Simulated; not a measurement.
Computed results, one entry a study.

## A ladder of settings on C(111) slab, H on the bottom face (117 atoms)

The cell holds 117 atoms: 108 C and 9 H. Cell: a = 7.567 Å, b = 7.567 Å, c = 23.902 Å, α = 90.0°, β = 90.0°, γ = 120.0°. It derives from C (diamond-structure). diamond-structure C (a = 3.567 A), (111) slab of 12 atomic planes, 3 x 3 surface cells, H on the broken bonds of the bottom face, 12 A of vacuum; displaced by a Gaussian of 0.02 A. Regions: slab, 108 atoms (108 C); hydrogen, 9 atoms (9 H). Vacuum lies along c.

* method: Kohn-Sham DFT, PBE+D3(BJ), PAW (set soft_2), plane waves (and 4 further levels or steps)
* program: unnamed code
* settings of one run: cutoff 420 eV, 2×2×1 k-mesh, Gaussian occupations, smearing width 0.025 eV, threads 8, repeats 1×1×1
* cost: 8 runs, 9.4 min in all on 8 threads of AMD EPYC 9R45, shared host (the runs of this entry)
* notes: The program’s warnings: xc potential rough in thin density. At 117 atoms the fastest of the runs at a preset level, support functions medium, takes roughly 2.8 times the time of plane waves (whose run also made extra analyses, so the like-for-like ratio is larger), in 31 SCF cycles against 28. In the reference run: 12 levels are partly filled, by over 2 % (on the run’s k-points): no clear gap opens at this level. Levels of broken or missing bonds inside a gap of the host would look the same. The geometry was built by rule, was displaced at random and isn’t relaxed at this level: its force components are 1.3 eV/Å r.m.s. Beside vacuum, support functions can miss their usual error bounds without a warning. The main run has no spin polarisation, so any moments at edges, vacancies or dangling bonds can’t form in it. The electron count is odd and the run has no spin polarisation.
* free energy per atom: -232.7118 eV/atom
* r.m.s. force component: 1.271 eV/Å
* wall time of the 8 DFT runs: 9.4 min

Tightening the reference moves its forces by 1.1 % with cutting off the images along the normal, so it isn't converged in the treatment of images. No finished run tests a higher cutoff or a denser k-mesh on its own, so convergence there is open, and in a cell without a clear gap sampling can be the largest error. Of the other numerical variants, support functions high (0.15 %) and support functions medium (0.16 %) stay within 1 % of the reference; kpoints.mp_grid.shift = [0.5, 0.5, 0.0], scf.occupations.method = "cold" and scf.occupations.width = 0.05 (2.9 %) and cutoff 300 eV (4.0 %) lie over 1 %. Among the changes of functional, dispersion, potentials or spin set against this reference, functional revPBE+D3(BJ) moves the forces most, by 25 meV/Å r.m.s. (2.0 %).

[Hosts, paths, dates, database ids (printed as entryN), source tags and the programs' standing remarks are cut or masked in the printed files.]
